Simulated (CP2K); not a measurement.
Consider methyl vinyl ketone at its PBE geometry (Å).

```xyz
11

C    -2.0229   -0.0760    0.3580
C    -0.8352   -0.1788   -0.2529
C     0.4309    0.2481    0.4192
C     1.7104    0.0242   -0.3572
O     0.4328    0.7505    1.5430
H    -2.0776    0.3309    1.3691
H    -2.9474   -0.3898   -0.1255
H    -0.7578   -0.5874   -1.2631
H     1.8338   -1.0474   -0.5788
H     2.5698    0.3848    0.2162
H     1.6631    0.5410   -1.3280
```

Method: CP2K XAS_TDP, all-electron GAPW, PBEh(45%), aug-cc-pVDZ, TDA, GW2X-corrected core level, no relativity.

Question: Where do the O K-edge lines lie, and how strong are they?

Leading lines: O5 530.85 eV. The leading line of an atom is its first one with 35 % of the strongest within 2.5 eV of its lowest line over the strength cut. Core ionisation energies at this level: O5 537.42 eV.

The first six lines of each atom with a strength over 0.0015:

| atom | energy (eV) | states | strength, one atom | above the computed threshold |
| --- | --- | --- | --- | --- |
| O5 (bonded to C) | 530.85 | 1 | 0.0396 |  |
|  | 536.25 | 1 | 0.0042 |  |
|  | 538.38 | 1 | 0.0021 | yes |
|  | 538.99 | 1 | 0.0019 | yes |
|  | 539.83 | 1 | 0.0082 | yes |
|  | 540.02 | 1 | 0.0017 | yes |

Lines are vertical, at one geometry, with no vibrational structure. GW2X ionisation energies and lines can be off by 1 to 2 eV either way, and a good line position may hide errors that cancel. These values hold no scalar relativity, about 0.4 eV for O 1s. Rydberg lines, and the discretised continuum above threshold, depend on the basis and the box.

Measured cost: 17 s on 2 threads of Arm Neoverse V2, shared host (CP2K, core-level spectrum, PBEh(45%), all-electron, C4H6O, 11 atoms, basis aug-cc-pVDZ).

[Banner, clock and machine lines of the logs are left out without a mark of their own.]

[Logs are printed without paths, hosts, clocks, repeated set-up lines and the standing remarks that a program may print on its own settings, such as how far it seeks lower states.]

[Hosts, paths, dates, database ids (printed as entryN), source tags and the programs' standing remarks are cut or masked in the printed files.]
